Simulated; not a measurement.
Consider TiSe2 (1H sheet).

The cell holds 3 atoms: 1 Ti and 2 Se. Cell: a = 3.493 Å, b = 3.493 Å, c = 30.368 Å, α = 90.0°, β = 90.0°, γ = 120.0°. Vacuum lies along c.

```xyz
3
Lattice="-3.0252 1.7466 0.0000 0.0000 -3.4932 0.0000 0.0000 0.0000 30.3681" Properties=species:S:1:pos:R:3
Ti    0.0000    0.0000    9.4778
Se   -1.0084   -1.7466   11.0966
Se   -1.0084   -1.7466    7.8591
```

The structure was relaxed with PBE. The structure was generated from a model, not taken from a measurement. The runs that relaxed it are not among those shown. The program's search for lower electronic states was switched off, so nothing shows that the state found is the lowest. PAW set soft_2, made with PBE.

A constrained-RPA run (non-magnetic PBE; Ti d + anion p, bands v6 to c5, 6×6×1 mesh, medium accuracy) builds 11 functions on bands 8.3 eV wide, with 12.0 electrons in the window. The bare on-site interaction is 16.6 eV and the bare J 0.57 eV.

Q: What U and J survive the screening?

On the Ti d shell, U = 8.98 eV (54 % of the bare value), U′ = 8.06 eV, J = 0.46 eV.

The parent state is non-magnetic and the interaction static (zero frequency); U depends on the window and the orbitals, so it belongs to this model alone. A window that holds the anion p bands defines a model with explicit ligands; its U belongs to that model and is not the U of DFT+U.

Run time: 8.3 min on 8 threads of Arm Neoverse V2, shared host (SCF and constrained RPA, PBE, TiSe2, 3 atoms, k-mesh 12×12×1, cutoff 420 eV, screening k-mesh 6×6×1).

[Paths, hosts, dates, memory and timing lines, banners, echoed tables and standing remarks are left out of the program output.]

[Logs are printed without paths, hosts, clocks, repeated set-up lines and the standing remarks that a program may print on its own settings, such as how far it seeks lower states.]

[Runs of the session that timed out or met a known fault of the program may be left out.]

[Hosts, paths, dates, database ids (printed as entryN), source tags and the programs' standing remarks are cut or masked in the printed files.]
